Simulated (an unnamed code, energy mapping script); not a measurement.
# VO in the zinc-blende structure: exchange couplings from total energies, part 2 of 2

Aim: the exchange couplings of VO in the zinc-blende structure from the energies of a few collinear orders, and the ordering temperature that they give.

LDA with U = 4.48 eV on V d, ortho-atomic projectors; plane waves, U on orthogonalised atomic orbitals unless named otherwise, collinear spin, no spin–orbit coupling.

So far. Step 4 (Order 2: compensated +−, cell A of 4 atoms): The run ends antiferromagnetic, 154.56 meV a magnetic atom above the parallel order of its cell, a difference that unlike orbital or electronic states can set, not exchange alone (energies taken at zero occupation width, not the printed F). Step 5 (Parallel start in cell B (4 atoms)): The run ends ferromagnetic.

## Step 6: Run 4 (compensated +−; cell B, 4 atoms)

This order reverses 6 of the 12 neighbours at 3.28 Å, 6 of the 6 neighbours at 4.64 Å and 12 of the 24 neighbours at 5.69 Å, counted for an average magnetic atom.

The input, input.yaml:

```yaml
crystal:
  lattice:
    - [0.0, -2.321279894, -2.321279894]
    - [-2.321279894, 0.0, -2.321279894]
    - [2.321279894, 2.321279894, -4.642559788]
  atoms:
    - { symbol: V, position: [0.5, 0.5, 0.5], spin: 2.0 }
    - { symbol: V, position: [0.0, 0.0, 0.0], spin: -2.0 }
    - { symbol: O, position: [0.125, 0.125, 0.625] }
    - { symbol: O, position: [0.625, 0.625, 0.125] }
magnetization:
  spin_polarized: true
kpoints:
  mp_grid: { grid: [14, 14, 14] }
hamiltonian:
  xc: lda
  hubbard:
    sites:
      - { species: V, l: d, u_eff: 4.48 }
      - { site: 0, l: d, u_eff: 4.48, starting_ns: [{ spin: up, occupation_matrix: v1_major }, { spin: down, occupation_matrix: v1_minor }] }
      - { site: 1, l: d, u_eff: 4.48, starting_ns: [{ spin: up, occupation_matrix: v1_minor }, { spin: down, occupation_matrix: v1_major }] }
    projectors: ortho-atomic
    occupation_matrices:
      v1_major:
        matrix:
          - [0.975, 0.0, 0.0, 0.0, 0.0]
          - [0.0, 0.413, 0.0, 0.0, 0.0]
          - [0.0, 0.0, 0.413, 0.0, 0.0]
          - [0.0, 0.0, 0.0, 0.975, 0.0]
          - [0.0, 0.0, 0.0, 0.0, 0.413]
      v1_minor:
        matrix:
          - [0.043, 0.0, 0.0, 0.0, 0.0]
          - [0.0, 0.092, 0.0, 0.0, 0.0]
          - [0.0, 0.0, 0.092, 0.0, 0.0]
          - [0.0, 0.0, 0.0, 0.043, 0.0]
          - [0.0, 0.0, 0.0, 0.0, 0.092]
scf:
  occupations: { method: fermi_dirac, width: 0.05 }
output:
  eigenvalues: true
```

The run is started by

```sh
dft run input.yaml --threads 4 --pin off --max-ram 8192MiB --backend cpu --events-out ev --progress --plain --runs-dir out
```

Numbers of over 12 decimals in the logs are rounded to 6 here.

What it wrote:

```text
[...]
Crystal: 4 atoms, lattice volume = 50.031 Å³
Basis set: ecut = 420 eV, 1007 PW (Γ)
Bands: 26, of which v1, the nominal top of the filled ones, is band 19 counted from 1 (18 counted from 0)
Symmetry: 6 space group operations
[...]
k-points: 288 of 2744 (time reversal used)
[...]
Starting moments: Σ|m| = 4 μB on 2 of 4 sites
[...]
k-point 1 ↑: bands = [... 15 lower, 6.0297, 9.1187, 9.1187, 11.0508, 12.7459, 13.7484, 13.7484, 15.4103, ... 3 higher]
  k-point 2 ↑: bands = [... 15 lower, 6.0355, 9.0999, 9.0999, 11.2228, 12.7973, 13.7243, 13.7243, 15.4453, ... 3 higher]
  k-point 287 ↓: bands = [... 15 lower, 6.2624, 9.5975, 9.6682, 10.6623, 12.1886, 12.8645, 14.0250, 14.9423, ... 3 higher]
Occupation matrices written to <dir>
[key lines of the parts left out:]
SCF converged after 17 iterations
Magnetization: 0.0000 μB (19.0000 up, 19.0000 down)
Free energy (F): -6826.255560 eV
Fermi energy:    12.209409 eV
```

Wall time 17 s (4 threads of Arm Neoverse V1, shared host); peak memory 0.9 GiB.

The run ends antiferromagnetic, 102.56 meV a magnetic atom above the parallel order of its cell, a difference that unlike orbital or electronic states can set, not exchange alone (energies taken at zero occupation width, not the printed F).

## Step 7: Parallel start in cell C (6 atoms)

The parallel order again, as the reference for this cell.

The input, input.yaml:

```yaml
crystal:
  lattice:
    - [0.0, -2.321279894, -2.321279894]
    - [-4.642559788, 0.0, 0.0]
    - [2.321279894, 4.642559788, -2.321279894]
  atoms:
    - { symbol: V, position: [0.666666667, 0.666666667, 0.333333333], spin: 2.0 }
    - { symbol: V, position: [0.333333333, 0.333333333, 0.666666667], spin: 2.0 }
    - { symbol: V, position: [0.0, 0.0, 0.0], spin: 2.0 }
    - { symbol: O, position: [0.166666667, 0.416666667, 0.333333333] }
    - { symbol: O, position: [0.833333333, 0.083333333, 0.666666667] }
    - { symbol: O, position: [0.5, 0.75, 0.0] }
magnetization:
  spin_polarized: true
kpoints:
  mp_grid: { grid: [13, 13, 13] }
hamiltonian:
  xc: lda
  hubbard:
    sites:
      - { species: V, l: d, u_eff: 4.48 }
      - { site: 0, l: d, u_eff: 4.48, starting_ns: [{ spin: up, occupation_matrix: v1_major }, { spin: down, occupation_matrix: v1_minor }] }
      - { site: 1, l: d, u_eff: 4.48, starting_ns: [{ spin: up, occupation_matrix: v1_major }, { spin: down, occupation_matrix: v1_minor }] }
      - { site: 2, l: d, u_eff: 4.48, starting_ns: [{ spin: up, occupation_matrix: v1_major }, { spin: down, occupation_matrix: v1_minor }] }
    projectors: ortho-atomic
    occupation_matrices:
      v1_major:
        matrix:
          - [0.975, 0.0, 0.0, 0.0, 0.0]
          - [0.0, 0.413, 0.0, 0.0, 0.0]
          - [0.0, 0.0, 0.413, 0.0, 0.0]
          - [0.0, 0.0, 0.0, 0.975, 0.0]
          - [0.0, 0.0, 0.0, 0.0, 0.413]
      v1_minor:
        matrix:
          - [0.043, 0.0, 0.0, 0.0, 0.0]
          - [0.0, 0.092, 0.0, 0.0, 0.0]
          - [0.0, 0.0, 0.092, 0.0, 0.0]
          - [0.0, 0.0, 0.0, 0.043, 0.0]
          - [0.0, 0.0, 0.0, 0.0, 0.092]
scf:
  occupations: { method: fermi_dirac, width: 0.05 }
output:
  eigenvalues: true
```

What it wrote:

```text
[...]
Crystal: 6 atoms, lattice volume = 75.047 Å³
Basis set: ecut = 420 eV, 1527 PW (Γ)
Bands: 38, of which v1, the nominal top of the filled ones, is band 29 counted from 1 (28 counted from 0)
Symmetry: 12 space group operations
[...]
k-points: 343 of 2197 (time reversal used)
[...]
Starting moments: Σ|m| = 6 μB on 3 of 6 sites
[...]
k-point 1 ↑: bands = [... 25 lower, 8.7502, 9.2384, 9.3785, 9.5021, 9.5542, 10.3805, 10.5519, 10.6829, ... 11 higher]
  k-point 2 ↑: bands = [... 25 lower, 8.7611, 9.1399, 9.4097, 9.5263, 9.5490, 10.2528, 10.7964, 10.9083, ... 11 higher]
  k-point 342 ↓: bands = [... 25 lower, 13.0792, 14.1584, 14.6756, 14.6756, 15.5085, 15.5087, 15.5626, 15.5626, ... 11 higher]
Occupation matrices written to <dir>
[key lines of the parts left out:]
SCF converged after 16 iterations
Magnetization: 8.8854 μB (32.9427 up, 24.0573 down)
Free energy (F): -10239.681518 eV
Fermi energy:    12.503924 eV
```

The job ended after 1.9 min (4 threads; peak memory 2 GiB; 7.3 min of CPU time).

The run ends ferromagnetic. For each magnetic atom its energy differs from the parallel run of the first cell by -0.05 meV, an error that one common reference would have brought in.

## Step 8: Uncompensated ++− start in cell C (6 atoms)

This order reverses 6.67 of the 12 neighbours at 3.28 Å, 2.67 of the 6 neighbours at 4.64 Å and 8 of the 24 neighbours at 5.69 Å, counted for an average magnetic atom.

Changes to input.yaml since step 7:

```diff
@@ -8,3 +8,3 @@
     - { symbol: V, position: [0.333333333, 0.333333333, 0.666666667], spin: 2.0 }
-    - { symbol: V, position: [0.0, 0.0, 0.0], spin: 2.0 }
+    - { symbol: V, position: [0.0, 0.0, 0.0], spin: -2.0 }
     - { symbol: O, position: [0.166666667, 0.416666667, 0.333333333] }
@@ -23,3 +23,3 @@
       - { site: 1, l: d, u_eff: 4.48, starting_ns: [{ spin: up, occupation_matrix: v1_major }, { spin: down, occupation_matrix: v1_minor }] }
-      - { site: 2, l: d, u_eff: 4.48, starting_ns: [{ spin: up, occupation_matrix: v1_major }, { spin: down, occupation_matrix: v1_minor }] }
+      - { site: 2, l: d, u_eff: 4.48, starting_ns: [{ spin: up, occupation_matrix: v1_minor }, { spin: down, occupation_matrix: v1_major }] }
     projectors: ortho-atomic
```

What it wrote:

```text
[...]
Crystal: 6 atoms, lattice volume = 75.047 Å³
Basis set: ecut = 420 eV, 1527 PW (Γ)
Bands: 38, of which v1, the nominal top of the filled ones, is band 29 counted from 1 (28 counted from 0)
Symmetry: 4 space group operations
[...]
k-points: 343 of 2197 (time reversal used)
[...]
Starting moments: Σ|m| = 6 μB on 3 of 6 sites
[...]
k-point 1 ↑: bands = [... 25 lower, 9.5879, 9.7029, 10.0434, 10.5317, 10.7230, 10.9392, 12.9850, 13.6825, ... 5 higher]
  k-point 2 ↑: bands = [... 25 lower, 9.5658, 9.6580, 10.0559, 10.4888, 10.9469, 11.1815, 12.9366, 13.7225, ... 5 higher]
  k-point 342 ↓: bands = [... 25 lower, 9.8557, 10.4050, 12.4900, 13.0508, 14.2328, 14.9092, 14.9657, 15.1932, ... 5 higher]
Occupation matrices written to <dir>
[key lines of the parts left out:]
SCF converged after 72 iterations
Magnetization: 3.1632 μB (30.0816 up, 26.9184 down)
Free energy (F): -10239.447321 eV
Fermi energy:    12.046888 eV
```

Run time: 12 min. Hardware: 4 threads; peak memory 5 GiB.

The run ends ferrimagnetic, 77.41 meV a magnetic atom above the parallel order of its cell, a difference that unlike orbital or electronic states can set, not exchange alone (energies taken at zero occupation width, not the printed F).

## Step 9: Run 7 (parallel; cell D, 6 atoms)

The parallel order again, as the reference for this cell.

This run holds the same structure in another cell (b 4.643 → 3.283 Å, c 5.686 → 8.041 Å, α 114.1 → 90.0°, β 106.8 → 90.0°, γ 90.0 → 120.0°).

The input, input.yaml:

```yaml
crystal:
  lattice:
    - [0.0, 2.321279894, 2.321279894]
    - [-2.321279894, 0.0, -2.321279894]
    - [-4.642559788, -4.642559788, 4.642559788]
  atoms:
    - { symbol: V, position: [0.0, 0.0, 0.0], spin: 2.0 }
    - { symbol: V, position: [0.333333333, 0.666666667, 0.666666667], spin: 2.0 }
    - { symbol: V, position: [0.666666667, 0.333333333, 0.333333333], spin: 2.0 }
    - { symbol: O, position: [0.333333333, 0.666666667, 0.916666667] }
    - { symbol: O, position: [0.666666667, 0.333333333, 0.583333333] }
    - { symbol: O, position: [0.0, 0.0, 0.25] }
magnetization:
  spin_polarized: true
kpoints:
  mp_grid: { grid: [14, 14, 5] }
hamiltonian:
  xc: lda
  hubbard:
    sites:
      - { species: V, l: d, u_eff: 4.48 }
      - { site: 0, l: d, u_eff: 4.48, starting_ns: [{ spin: up, occupation_matrix: v1_major }, { spin: down, occupation_matrix: v1_minor }] }
      - { site: 1, l: d, u_eff: 4.48, starting_ns: [{ spin: up, occupation_matrix: v1_major }, { spin: down, occupation_matrix: v1_minor }] }
      - { site: 2, l: d, u_eff: 4.48, starting_ns: [{ spin: up, occupation_matrix: v1_major }, { spin: down, occupation_matrix: v1_minor }] }
    projectors: ortho-atomic
    occupation_matrices:
      v1_major:
        matrix:
          - [0.975, 0.0, 0.0, 0.0, 0.0]
          - [0.0, 0.413, 0.0, 0.0, 0.0]
          - [0.0, 0.0, 0.413, 0.0, 0.0]
          - [0.0, 0.0, 0.0, 0.975, 0.0]
          - [0.0, 0.0, 0.0, 0.0, 0.413]
      v1_minor:
        matrix:
          - [0.043, 0.0, 0.0, 0.0, 0.0]
          - [0.0, 0.092, 0.0, 0.0, 0.0]
          - [0.0, 0.0, 0.092, 0.0, 0.0]
          - [0.0, 0.0, 0.0, 0.043, 0.0]
          - [0.0, 0.0, 0.0, 0.0, 0.092]
scf:
  occupations: { method: fermi_dirac, width: 0.05 }
output:
  eigenvalues: true
```

What it wrote:

```text
[...]
Crystal: 6 atoms, lattice volume = 75.047 Å³
Basis set: ecut = 420 eV, 1515 PW (Γ)
Bands: 38, of which v1, the nominal top of the filled ones, is band 29 counted from 1 (28 counted from 0)
Symmetry: 18 space group operations
[...]
k-points: 104 of 980 (time reversal used)
[...]
Starting moments: Σ|m| = 6 μB on 3 of 6 sites
[...]
k-point 1 ↑: bands = [... 25 lower, 8.7445, 8.8933, 8.8933, 9.2180, 9.2180, 10.6798, 11.6125, 12.1750, ... 5 higher]
  k-point 2 ↑: bands = [... 25 lower, 8.7504, 8.7924, 8.7924, 9.3312, 9.3312, 11.2328, 11.4049, 11.8882, ... 5 higher]
  k-point 103 ↓: bands = [... 25 lower, 13.0386, 13.2598, 14.6042, 14.6291, 14.7868, 15.4993, 15.6168, 15.6335, ... 5 higher]
Occupation matrices written to <dir>
[key lines of the parts left out:]
SCF converged after 17 iterations
Magnetization: 8.8798 μB (32.9399 up, 24.0601 down)
Free energy (F): -10239.681903 eV
Fermi energy:    12.500474 eV
```

Wall time 28 s (4 threads); peak memory 0.74 GiB.

The run ends ferromagnetic. For each magnetic atom its energy differs from the parallel run of the first cell by -0.28 meV, an error that one common reference would have brought in.

## Step 10: Order 8: uncompensated ++−, cell D of 6 atoms

This order reverses 4 of the 12 neighbours at 3.28 Å, 4 of the 6 neighbours at 4.64 Å and 12 of the 24 neighbours at 5.69 Å, counted for an average magnetic atom.

Changes to input.yaml since step 9:

```diff
@@ -8,3 +8,3 @@
     - { symbol: V, position: [0.333333333, 0.666666667, 0.666666667], spin: 2.0 }
-    - { symbol: V, position: [0.666666667, 0.333333333, 0.333333333], spin: 2.0 }
+    - { symbol: V, position: [0.666666667, 0.333333333, 0.333333333], spin: -2.0 }
     - { symbol: O, position: [0.333333333, 0.666666667, 0.916666667] }
@@ -23,3 +23,3 @@
       - { site: 1, l: d, u_eff: 4.48, starting_ns: [{ spin: up, occupation_matrix: v1_major }, { spin: down, occupation_matrix: v1_minor }] }
-      - { site: 2, l: d, u_eff: 4.48, starting_ns: [{ spin: up, occupation_matrix: v1_major }, { spin: down, occupation_matrix: v1_minor }] }
+      - { site: 2, l: d, u_eff: 4.48, starting_ns: [{ spin: up, occupation_matrix: v1_minor }, { spin: down, occupation_matrix: v1_major }] }
     projectors: ortho-atomic
```

What it wrote:

```text
[...]
Crystal: 6 atoms, lattice volume = 75.047 Å³
Basis set: ecut = 420 eV, 1515 PW (Γ)
Bands: 38, of which v1, the nominal top of the filled ones, is band 29 counted from 1 (28 counted from 0)
Symmetry: 6 space group operations
[...]
k-points: 104 of 980 (time reversal used)
[...]
Starting moments: Σ|m| = 6 μB on 3 of 6 sites
[...]
k-point 1 ↑: bands = [... 25 lower, 9.0414, 9.4519, 9.4519, 10.9480, 11.6192, 12.6928, 13.7118, 13.7118, ... 5 higher]
  k-point 2 ↑: bands = [... 25 lower, 9.0223, 9.4758, 9.4758, 11.3580, 11.5709, 12.3825, 13.6901, 13.7395, ... 5 higher]
  k-point 103 ↓: bands = [... 25 lower, 9.6376, 10.7513, 12.3587, 12.8068, 13.1298, 14.0713, 15.0081, 15.2250, ... 5 higher]
Occupation matrices written to <dir>
[key lines of the parts left out:]
SCF converged after 27 iterations
Magnetization: 3.3318 μB (30.1659 up, 26.8341 down)
Free energy (F): -10239.584486 eV
Fermi energy:    12.037013 eV
```

The job ended after 41 s (4 threads; peak memory 0.75 GiB).

The run ends ferrimagnetic, 33.21 meV a magnetic atom above the parallel order of its cell, a difference that unlike orbital or electronic states can set, not exchange alone (energies taken at zero occupation width, not the printed F).

## Step 11: Mapping onto a Heisenberg model

Each energy difference is a sum of couplings weighted by the pairs that the order reverses. A few near shells are fitted to the differences by least squares. Energies are those extrapolated to zero occupation width, not the free energies F.

The orders side by side; each is measured from the parallel order in the same cell and on the same mesh:

| order | atoms | energy (meV a magnetic atom) | moments (μB) | moments kept as typed | opposed neighbours at 3.28, 4.64, 5.69 Å |
| --- | --- | --- | --- | --- | --- |
| parallel in cell A | 4 | 0.00 | 2.01 | yes | 0, 0, 0 |
| compensated +− in cell A | 4 | 154.56 | 1.83 | yes | 8, 0, 16 |
| parallel in cell B | 4 | 0.00 | 2.01 | yes | 0, 0, 0 |
| compensated +− in cell B | 4 | 102.56 | 1.87 | yes | 6, 6, 12 |
| parallel in cell C | 6 | 0.00 | 2.01 | yes | 0, 0, 0 |
| uncompensated ++− in cell C | 6 | 77.41 | 1.85 to 1.99 | yes | 6.67, 2.67, 8 |
| parallel in cell D | 6 | 0.00 | 2.01 | yes | 0, 0, 0 |
| uncompensated ++− in cell D | 6 | 33.21 | 1.82 to 2.02 | yes | 4, 4, 12 |

Fitted to E = −Σ J e·e over ordered pairs of unit vectors (J > 0 favours parallel moments):

| pair | distance (Å) | neighbours | J (meV) |
| --- | --- | --- | --- |
| V–V | 3.28 | 12 | 7.18 |
| V–V | 4.64 | 6 | -2.65 |
| V–V | 5.69 | 24 | 0.942 |

## Step 12: Outcome

- couplings: not to be trusted

What this shows: Between the runs the occupations of the corrected shell change by more than 0.2 electrons in one orbital, or the parallel runs differ in their moments. Whether a run was caught in another orbital state or the shell answers to the reversal itself, the energy differences hold more than the exchange of fixed moments, so a Heisenberg reading is in doubt. The cell was built from a prototype and relaxed; a distortion that needs a larger cell, or another structure that the compound may prefer, is not captured.

[Logs and program files are shortened in this print: banners, set-up blocks, solver, clock and traceback lines can be left out without a mark of their own.]

[Logs are printed without paths, hosts, clocks, repeated set-up lines and the standing remarks that a program may print on its own settings, such as how far it seeks lower states.]

[Hosts, paths, dates, database ids (printed as entryN), source tags and the programs' standing remarks are cut or masked in the printed files.]

[Where a cell is said to come from a database of computed structures, the database is the Materials Project.]
